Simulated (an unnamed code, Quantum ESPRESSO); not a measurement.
# 1T-NiTe2, layer by layer, part 2 of 8

What does each added layer of 1T-NiTe2 bring in screening, and what does it do to the gap?

Quantum ESPRESSO 7.5; plane-wave DFT, PBE, GBRV ultrasoft pseudopotentials; geometry by the unnamed code with PAW datasets.

So far: Set-up; Relaxation with the unnamed code, 1 layer.

## (3) Self-consistent run, 1 layer: no field

The zero-field run is the reference. tefield and dipfield are on already, so that all runs share k-points and boundary.

Level of this step: plane-wave DFT, PBE, GBRV ultrasoft pseudopotentials (Quantum ESPRESSO 7.5).

Contents of n1.f0.in:

```
&control
  prefix = 'n1.f0'
  outdir = './out'
  pseudo_dir = './pseudo'
  calculation = 'scf'
  tprnfor = .true.
  tefield = .true.
  dipfield = .true.
/
&system
  ibrav = 0
  nat = 3
  ntyp = 2
  ecutwfc = 40
  ecutrho = 200
  occupations = 'smearing'
  smearing = 'fd'
  degauss = 0.004
  edir = 3
  emaxpos = 0.97
  eopreg = 0.04
  eamp = 0.0
  nbnd = 19
/
&electrons
  conv_thr = 1e-09
  mixing_beta = 0.4
  electron_maxstep = 120
  mixing_mode = 'plain'
/
ATOMIC_SPECIES
  Te  127.6000  te_pbe_v1.uspp.F.UPF
  Ni  58.6934  ni_pbe_v1.4.uspp.F.UPF
CELL_PARAMETERS angstrom
  3.80031579018018 0.00000000000000 0.00000000000000
  -1.90015789509009 3.29117001669917 -0.00000000000000
  0.00000000000000 0.00000000000000 19.50396166100000
ATOMIC_POSITIONS crystal
  Te  0.666666666667 0.333333333333 0.430602001015
  Ni  0.000000000000 -0.000000000000 0.500000000111
  Te  0.333333333333 0.666666666667 0.569397998875
K_POINTS automatic
  6 6 1 0 0 0
```

Launch:

```sh
$ OMP_NUM_THREADS=1 mpirun -n 4 pw.x -nk 2 -in n1.f0.in > n1.f0.out
```

The log of the run:

```text
Program PWSCF v.7.5 starts
[citation notice left out]

     Parallel version (MPI & OpenMP), running on       4 processor cores
     Number of MPI processes:                 4
     Threads/MPI process:                     1

     MPI processes distributed on     1 nodes
[...]
Current dimensions of program PWSCF are:
     Max number of different atomic species (ntypx) = 10
     Max number of k-points (npk) =  40000
     Max angular momentum in pseudopotentials (lmaxx) =  4
     Presently no symmetry can be used with electric field

     K-points division:     npool     =       2
     R & G space division:  proc/nbgrp/npool/nimage =       2
     Subspace diagonalization in iterative solution of the eigenvalue problem:
     a serial algorithm will be used

     Parallelization info
     --------------------
     sticks:   dense  smooth     PW     G-vecs:    dense   smooth      PW
     Min         351     285     93                39249    28174    5187
     Max         352     286     94                39270    28177    5200
     Sum         703     571    187                78519    56351   10387

     Using Slab Decomposition

     bravais-lattice index     =            0
     lattice parameter (alat)  =       7.1816  a.u.
     unit-cell volume          =    1646.2259 (a.u.)^3
     number of atoms/cell      =            3
     number of atomic types    =            2
     number of electrons       =        30.00
     number of Kohn-Sham states=           19
     kinetic-energy cutoff     =      40.0000  Ry
     charge density cutoff     =     200.0000  Ry
     scf convergence threshold =      1.0E-09
     mixing beta               =       0.4000
     number of iterations used =            8  plain     mixing
     Exchange-correlation=  SLA  PW   PBX  PBC
                           (   1   4   3   4   0   0   0)

     celldm(1)=   7.181556  celldm(2)=   0.000000  celldm(3)=   0.000000
     celldm(4)=   0.000000  celldm(5)=   0.000000  celldm(6)=   0.000000

     crystal axes: (cart. coord. in units of alat)
               a(1) = (   1.000000   0.000000   0.000000 )
               a(2) = (  -0.500000   0.866025  -0.000000 )
               a(3) = (   0.000000   0.000000   5.132195 )

     reciprocal axes: (cart. coord. in units 2 pi/alat)
               b(1) = (  1.000000  0.577350 -0.000000 )
               b(2) = (  0.000000  1.154701  0.000000 )
               b(3) = ( -0.000000  0.000000  0.194848 )

     PseudoPot. # 1 for Te read from file:
     ./pseudo/te_pbe_v1.uspp.F.UPF
     Pseudo is Ultrasoft + core correction, Zval =  6.0
     Generated by new atomic code, or converted to UPF format
     Using radial grid of  891 points,  5 beta functions with:
                l(1) =   0
                l(2) =   0
                l(3) =   1
                l(4) =   1
                l(5) =   2
     Q(r) pseudized with  6 coefficients,  rinner =    1.800   1.800   1.800
                                                       1.800   1.800

     PseudoPot. # 2 for Ni read from file:
     ./pseudo/ni_pbe_v1.4.uspp.F.UPF
     Pseudo is Ultrasoft + core correction, Zval = 18.0
     Generated by new atomic code, or converted to UPF format
     Using radial grid of  865 points,  6 beta functions with:
                l(1) =   0
                l(2) =   0
                l(3) =   1
                l(4) =   1
                l(5) =   2
                l(6) =   2
     Q(r) pseudized with 10 coefficients,  rinner =    0.980   0.980   0.980
                                                       0.980   0.980

     atomic species   valence    mass     pseudopotential
     Te                6.00   127.60000     Te( 1.00)
     Ni               18.00    58.69340     Ni( 1.00)

     No symmetry found

   Cartesian axes

     site n.     atom                  positions (alat units)
         1        Te     tau(   1) = (   0.5000000   0.2886751   2.2099334  )
         2        Ni     tau(   2) = (   0.0000000   0.0000000   2.5660975  )
         3        Te     tau(   3) = (  -0.0000000   0.5773503   2.9222616  )

     number of k points=    20  Fermi-Dirac smearing, width (Ry)=  0.0040
                       cart. coord. in units 2pi/alat
        k(    1) = (   0.0000000   0.0000000   0.0000000), wk =   0.0555556
        k(    2) = (   0.0000000   0.1924501   0.0000000), wk =   0.1111111
        k(    3) = (   0.0000000   0.3849002   0.0000000), wk =   0.1111111
        k(    4) = (   0.0000000  -0.5773503   0.0000000), wk =   0.0555556
        k(    5) = (   0.1666667   0.0962250   0.0000000), wk =   0.1111111
        k(    6) = (   0.1666667   0.2886751   0.0000000), wk =   0.1111111
        k(    7) = (   0.1666667   0.4811252   0.0000000), wk =   0.1111111
        k(    8) = (   0.1666667  -0.4811252   0.0000000), wk =   0.1111111
        k(    9) = (   0.1666667  -0.2886751   0.0000000), wk =   0.1111111
        k(   10) = (   0.1666667  -0.0962250   0.0000000), wk =   0.1111111
[...]
k(   20) = (  -0.5000000  -0.8660254   0.0000000), wk =   0.0555556

     Dense  grid:    78519 G-vectors     FFT dimensions: (  36,  36, 180)

     Smooth grid:    56351 G-vectors     FFT dimensions: (  30,  30, 150)

     Check: negative core charge=   -0.000002

     Initial potential from superposition of free atoms

     starting charge      27.9996, renormalised to      30.0000

     negative rho (up, down):  1.045E-03 0.000E+00

     Adding external electric field

     Computed dipole along edir(3) :
        Dipole                0.0000 Ry au,          0.0000 Debye
        Dipole field          0.0000 Ry au,

        Potential amp.       -0.0000 Ry
        Total length         35.3829 bohr

     Starting wfcs are   21 randomized atomic wfcs

     Self-consistent Calculation

     iteration #  1     ecut=    40.00 Ry     beta= 0.40
     Davidson diagonalization with overlap
     ethr =  1.00E-02,  avg # of iterations =  6.6

     negative rho (up, down):  5.465E-05 0.000E+00

     Adding external electric field

     Computed dipole along edir(3) :
        Dipole               -0.0460 Ry au,         -0.1168 Debye
        Dipole field         -0.0004 Ry au,

        Potential amp.        0.0248 Ry
        Total length         35.3829 bohr

[...]
Dipole               -0.0038 Ry au,         -0.0097 Debye
[...]
total energy              =    -398.65006354 Ry
     estimated scf accuracy    <     113.84707747 Ry

     iteration # 12     ecut=    40.00 Ry     beta= 0.40
[...]
negative rho (up, down):  3.297E-02 0.000E+00

[...]
Dipole               -0.0718 Ry au,         -0.1825 Debye
[...]
total energy              =    -395.59330576 Ry
     estimated scf accuracy    <      50.89508491 Ry

     iteration # 13     ecut=    40.00 Ry     beta= 0.40
[...]
negative rho (up, down):  9.337E-02 0.000E+00

[...]
Dipole               -0.0106 Ry au,         -0.0269 Debye
[...]
total energy              =    -395.52430483 Ry
     estimated scf accuracy    <       3.00106288 Ry

     iteration # 14     ecut=    40.00 Ry     beta= 0.40
[...]
negative rho (up, down):  8.253E-02 0.000E+00

[...]
Dipole               -0.0945 Ry au,         -0.2403 Debye
[...]
total energy              =    -396.83583401 Ry
     estimated scf accuracy    <       2.84258812 Ry

[...]
iteration # 26     ecut=    40.00 Ry     beta= 0.40
[...]
negative rho (up, down):  6.092E-04 0.000E+00

[...]
Dipole               -0.0028 Ry au,         -0.0071 Debye
[...]
total energy              =    -396.29696387 Ry
     estimated scf accuracy    <       0.00088052 Ry

     iteration # 27     ecut=    40.00 Ry     beta= 0.40
[...]
negative rho (up, down):  6.491E-04 0.000E+00

[...]
Dipole               -0.0004 Ry au,         -0.0010 Debye
[...]
total energy              =    -396.29698728 Ry
     estimated scf accuracy    <       0.00007758 Ry

     iteration # 28     ecut=    40.00 Ry     beta= 0.40
[...]
negative rho (up, down):  9.363E-04 0.000E+00

[...]
Dipole                0.0004 Ry au,          0.0011 Debye
[...]
total energy              =    -396.29700202 Ry
     estimated scf accuracy    <       0.00006009 Ry

     iteration # 29     ecut=    40.00 Ry     beta= 0.40
[...]
negative rho (up, down):  9.011E-04 0.000E+00

[...]
Dipole                0.0002 Ry au,          0.0006 Debye
[...]
total energy              =    -396.29700555 Ry
     estimated scf accuracy    <       0.00000458 Ry

     iteration # 30     ecut=    40.00 Ry     beta= 0.40
[...]
negative rho (up, down):  9.139E-04 0.000E+00

[...]
Dipole                0.0000 Ry au,          0.0001 Debye
[...]
total energy              =    -396.29700481 Ry
     estimated scf accuracy    <       0.00000569 Ry

     iteration # 31     ecut=    40.00 Ry     beta= 0.40
[...]
negative rho (up, down):  9.173E-04 0.000E+00

[...]
Dipole                0.0000 Ry au,          0.0000 Debye
[...]
total energy              =    -396.29700538 Ry
     estimated scf accuracy    <       0.00000015 Ry

     iteration # 32     ecut=    40.00 Ry     beta= 0.40
[...]
negative rho (up, down):  9.181E-04 0.000E+00

[...]
Dipole                0.0000 Ry au,          0.0000 Debye
[...]
total energy              =    -396.29700542 Ry
     estimated scf accuracy    <          5.6E-09 Ry

     iteration # 33     ecut=    40.00 Ry     beta= 0.40
[...]
negative rho (up, down):  9.189E-04 0.000E+00

[...]
Dipole                0.0000 Ry au,          0.0000 Debye
[...]
End of self-consistent calculation

          k = 0.0000 0.0000 0.0000 (  7017 PWs)   bands (ev):

  -104.3906 -64.7946 -64.7946 -64.7834 -13.8576 -11.8720  -5.3435  -4.1774
    -4.1774  -2.9530  -2.9530  -2.3223  -1.3002  -0.2111  -0.2111   0.9543
     0.9543   3.1016   3.4374

          k = 0.0000 0.1925 0.0000 (  7027 PWs)   bands (ev):

  -104.3906 -64.7949 -64.7947 -64.7834 -13.5471 -11.7148  -5.0801  -4.5737
    -4.1014  -3.2732  -3.0528  -2.5471  -1.5914  -0.9224  -0.8712  -0.2408
     0.9149   3.5051   3.7920

          k = 0.0000 0.3849 0.0000 (  7034 PWs)   bands (ev):

  -104.3906 -64.7955 -64.7949 -64.7833 -12.7177 -11.4392  -5.6986  -4.8637
    -4.0418  -3.9559  -3.1251  -2.7952  -2.4428  -1.9314  -1.8165  -0.0323
     0.7730   2.8736   4.1608

          k = 0.0000-0.5774 0.0000 (  7044 PWs)   bands (ev):

  -104.3906 -64.7958 -64.7949 -64.7833 -11.9577 -11.5266  -6.5424  -5.1843
    -3.9172  -3.7643  -2.7558  -2.7400  -2.7395  -2.6153  -2.5080   0.1898
     0.7072   2.4277   4.5132

          k = 0.1667 0.0962 0.0000 (  7027 PWs)   bands (ev):

  -104.3906 -64.7949 -64.7947 -64.7834 -13.5471 -11.7148  -5.0801  -4.5737
    -4.1014  -3.2732  -3.0528  -2.5471  -1.5914  -0.9224  -0.8712  -0.2408
     0.9149   3.5051   3.7920

          k = 0.1667 0.2887 0.0000 (  7019 PWs)   bands (ev):

  -104.3906 -64.7952 -64.7949 -64.7834 -12.9732 -11.4872  -5.0572  -4.8306
    -4.0889  -4.0329  -3.4469  -2.7239  -2.1225  -2.0933  -1.0717  -0.2579
     0.2295   4.1737   4.2039

[...]
the Fermi energy is    -0.4362 ev

!    total energy              =    -396.29700542 Ry
     estimated scf accuracy    <          1.5E-10 Ry
     smearing contrib. (-TS)   =      -0.00154086 Ry
     internal energy E=F+TS    =    -396.29546455 Ry

     The total energy is F=E-TS. E is the sum of the following terms:
     one-electron contribution =   -1355.25657866 Ry
     hartree contribution      =     679.29666237 Ry
     xc contribution           =     -64.42972165 Ry
     ewald contribution        =     344.09417339 Ry
     electric field correction =       0.00000000 Ry

     convergence has been achieved in  33 iterations

     negative rho (up, down):  9.189E-04 0.000E+00

     Forces acting on atoms (cartesian axes, Ry/au):

     atom    1 type  1   force =    -0.00000047    0.00000021   -0.00589802
     atom    2 type  2   force =     0.00000093   -0.00000043    0.00000347
     atom    3 type  1   force =    -0.00000045    0.00000022    0.00589455

     Total force =     0.008339     Total SCF correction =     0.000021

[...]
=------------------------------------------------------------------------------=
   JOB DONE.
=------------------------------------------------------------------------------=
```

Numbers from this step:

- free energy: -5391.8954 eV
- energy at zero smearing: -5391.8850 eV
- Fermi energy: -0.4362 eV
- dipole along the normal: 0 e·Å
- valence top, on the run's zero: -0.2111 eV
- conduction bottom, on the run's zero: -0.3279 eV

By band count these two levels touch or overlap: there is no gap, and they are no band edges.

The run needed 33 iterations to bring the estimated error under 1e-09 Ry; the largest force on any atom, held or free, is 0.15 eV/Å.

## (4) Potential by pp.x, 1 layer

The vacuum level is read from the electrostatic potential (plot_num = 11), averaged over planes.

Contents of n1.f0.pot.in:

```
&inputpp
  prefix = 'n1.f0'
  outdir = './out'
  filplot = 'n1.f0.pot.dat'
  plot_num = 11
/
```

Launch:

```sh
$ OMP_NUM_THREADS=1 mpirun -n 4 pp.x -in n1.f0.pot.in > n1.f0.pot.out
```

The log of the run:

```text
[banner, memory and clock lines left out]
Program POST-PROC v.7.5 starts

          URL

     ./out/n1.f0.save/

     IMPORTANT: XC functional enforced from input :
     Exchange-correlation= PBE
                           (   1   4   3   4   0   0   0)
     Any further DFT definition will be discarded
     Please, verify this is what you really want

     Check: negative core charge=   -0.000002

     negative rho (up, down):  9.189E-04 0.000E+00

     Adding external electric field

     Computed dipole along edir(3) :
        Dipole                0.0000 Ry au,          0.0000 Debye
        Dipole field          0.0000 Ry au,

        Potential amp.       -0.0000 Ry
        Total length         35.3829 bohr

     Calling punch_plot, plot_num =  11

     Adding external electric field

     Computed dipole along edir(3) :
        Dipole                0.0000 Ry au,          0.0000 Debye
        Dipole field          0.0000 Ry au,

        Potential amp.       -0.0000 Ry
        Total length         35.3829 bohr

     Writing data to file  n1.f0.pot.dat
     Message from routine chdens:
     namelist plot not found or invalid, exiting
```

This step gave:

| Item | Value |
| --- | --- |
| work function of the upper face | 4.392 eV |
| slope of the potential above | 1.85e-4 eV/Å |
| upper vacuum line continued to the top atoms, over the Fermi level | 4.391 eV |
| work function of the lower face | 4.393 eV |
| slope of the potential below | -1.52e-4 eV/Å |
| lower vacuum line continued to the bottom atoms, over the Fermi level | 4.392 eV |

Electrostatic potential energy of an electron, with the sawtooth; zero at the Fermi level. Table of potential energy, planar mean by z:

```tsv
z (Å)	potential energy, planar mean (eV)
0	4.39
1	4.39
2	4.39
3	4.39
4	4.39
5	4.38
6	4.30
7	3.10
8	12.1
9	3.40
10	-9.34
11	17.8
12	0.888
13	4.04
14	4.36
15	4.39
16	4.39
17	4.39
18	4.39
19	4.39
```

## (5) SCF with pw.x, 1 layer: field 0.1 V/Å

eamp is the field in Hartree atomic units (1 a.u. = 51.42 V/Å). With dipfield on, it is the field in the vacuum beside an isolated sheet. The run starts from the density of the one before.

n1.f1.in is the input of step 3 with these lines changed:

```diff
@@ -1,3 +1,3 @@
 &control
-  prefix = 'n1.f0'
+  prefix = 'n1.f1'
   outdir = './out'
@@ -21,3 +21,3 @@
   eopreg = 0.04
-  eamp = 0.0
+  eamp = 0.00194469
   nbnd = 19
@@ -29,2 +29,3 @@
   mixing_mode = 'plain'
+  startingpot = 'file'
 /
```

Launch:

```sh
$ cp -r out/n1.f0.save out/n1.f1.save
$ OMP_NUM_THREADS=1 mpirun -n 4 pw.x -nk 2 -in n1.f1.in > n1.f1.out
```

The log of the run:

```text
[banner, memory and clock lines left out]
Program PWSCF v.7.5 starts
[...]
number of electrons       =        30.00
     number of Kohn-Sham states=           19
     kinetic-energy cutoff     =      40.0000  Ry
     charge density cutoff     =     200.0000  Ry
[...]
number of k points=    20  Fermi-Dirac smearing, width (Ry)=  0.0040
[...]
Dense  grid:    78519 G-vectors     FFT dimensions: (  36,  36, 180)
[...]
The initial density is read from file :
[...]
negative rho (up, down):  9.189E-04 0.000E+00
[...]
Starting wfcs are   21 randomized atomic wfcs
[...]
negative rho (up, down):  9.145E-04 0.000E+00
[...]
estimated scf accuracy    <       0.01973240 Ry
[...]
negative rho (up, down):  9.015E-04 0.000E+00
[...]
estimated scf accuracy    <       0.39419218 Ry
[...]
negative rho (up, down):  9.081E-04 0.000E+00
[...]
estimated scf accuracy    <       0.00111139 Ry
[...]
negative rho (up, down):  9.115E-04 0.000E+00
[...]
estimated scf accuracy    <       0.00002379 Ry
[...]
negative rho (up, down):  9.141E-04 0.000E+00
[...]
estimated scf accuracy    <       0.00000234 Ry
[...]
negative rho (up, down):  9.158E-04 0.000E+00
[...]
estimated scf accuracy    <       0.00000016 Ry
[...]
negative rho (up, down):  9.166E-04 0.000E+00
[...]
estimated scf accuracy    <       0.00000002 Ry
[...]
negative rho (up, down):  9.172E-04 0.000E+00
[...]
estimated scf accuracy    <       0.00000002 Ry
[...]
negative rho (up, down):  9.177E-04 0.000E+00
[...]
Computed dipole along edir(3) :
        Dipole                0.0735 Ry au,          0.1867 Debye
        Dipole field          0.0006 Ry au,
        E field amplitude [Ha a.u.]:  1.9447E-03
        Potential amp.        0.0979 Ry
        Total length         35.3829 bohr
[...]
the Fermi energy is    -0.4232 ev
!    total energy              =    -396.29714845 Ry
     estimated scf accuracy    <          9.9E-10 Ry
     smearing contrib. (-TS)   =      -0.00154086 Ry
     internal energy E=F+TS    =    -396.29560760 Ry
[...]
one-electron contribution =   -1355.25542062 Ry
     hartree contribution      =     679.29561449 Ry
     xc contribution           =     -64.42973034 Ry
     ewald contribution        =     344.09417339 Ry
     electric field correction =      -0.00024452 Ry
     convergence has been achieved in   9 iterations
     negative rho (up, down):  9.177E-04 0.000E+00
[...]
Total force =     0.008353     Total SCF correction =     0.000168
[...]
```

Read from the output:

| Quantity | Value |
| --- | --- |
| free energy | -5391.8974 eV |
| energy at zero smearing | -5391.8869 eV |
| Fermi energy | -0.4232 eV |
| dipole along the normal | 0.03887 e·Å |
| valence top, on the run's zero | -0.1981 eV |
| conduction bottom, on the run's zero | -0.3149 eV |

By band count these two levels touch or overlap: there is no gap, and they are no band edges.

## (6) Potential by pp.x, 1 layer

Contents of n1.f1.pot.in:

```
&inputpp
  prefix = 'n1.f1'
  outdir = './out'
  filplot = 'n1.f1.pot.dat'
  plot_num = 11
/
```

Launch:

```sh
$ OMP_NUM_THREADS=1 mpirun -n 4 pp.x -in n1.f1.pot.in > n1.f1.pot.out
```

Read from the output:

| Quantity | Value |
| --- | --- |
| slope of the potential above | 0.1001 eV/Å |
| upper vacuum line continued to the top atoms, over the Fermi level | 4.247 eV |
| slope of the potential below | 0.09980 eV/Å |
| lower vacuum line continued to the bottom atoms, over the Fermi level | 4.539 eV |

The slope in the vacuum is 0.100 eV/Å for an applied 0.10 V/Å, as it should be.

(Continued in part 3 of 8.)

[Logs are printed without paths, hosts, clocks, repeated set-up lines and the standing remarks that a program may print on its own settings, such as how far it seeks lower states.]

[Hosts, paths, dates, database ids (printed as entryN), source tags and the programs' standing remarks are cut or masked in the printed files.]

[Maps of the electrostatic potential energy from the unnamed code leave out the sawtooth potential of an applied field or a dipole correction, so their vacuum need not be flat; planar profiles and work functions include it.]
